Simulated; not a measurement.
Records of electronic-structure calculations.

### Localised basis functions on twisted blue phosphorene bilayer, 87.80° (52 atoms)

The cell holds 52 atoms: 52 P. Its edges and angles: a = 11.826 Å, b = 11.826 Å, c = 17.960 Å, α = 90.0°, β = 90.0°, γ = 120.0°. It derives from P (blue phosphorene). blue phosphorene (a = 3.28 A) under blue phosphorene (a = 3.28 A), bilayer, commensurate cell of 13 unit cells a layer, twist 87.80 deg; facing atoms 3.48 A apart; 12 A of vacuum; flat layers, displaced by a Gaussian of 0.01 A. Regions: layer 1, 26 atoms (26 P); layer 2, 26 atoms (26 P). Vacuum lies along c.

* method: Kohn-Sham DFT, PBE+D3(BJ), PAW (set soft_2), plane waves (and 3 further levels or steps)
* program: unnamed code
* settings of one run: cutoff 420 eV, 1×1×1 k-mesh, Gaussian occupations, smearing width 0.025 eV, threads 4, repeats 1×1×1
* cost: 10 runs, 12 min in all on 4 threads of Arm Neoverse V2, shared host (the runs of this entry)
* notes: One k-point samples the zone, so gaps and level spacings can miss the band edges. The program’s warnings: xc potential rough in thin density. The geometry was built by rule, was displaced at random and isn’t relaxed at this level: its force components are 0.14 eV/Å r.m.s. Beside vacuum, support functions can miss their usual error bounds without a warning.
* free energy per atom: -755.9134 eV/atom
* r.m.s. force component: 0.1373 eV/Å
* spacing of highest filled and lowest empty level: 2.013 eV
* potential in mid-vacuum, over the Fermi level: 4.762 eV
* wall time of the 10 DFT runs: 12 min

Against plane waves at 420 eV, the forces differ by 0.13 meV/Å (0.095 %) with support functions medium. At 52 atoms the fastest of the runs at a preset level, support functions medium, takes roughly 4.7 times the time of plane waves (whose run also made extra analyses, so the like-for-like ratio is larger), in 12 SCF cycles against 9.

[Hosts, paths, dates, database ids (printed as entryN), source tags and the programs' standing remarks are cut or masked in the printed files.]
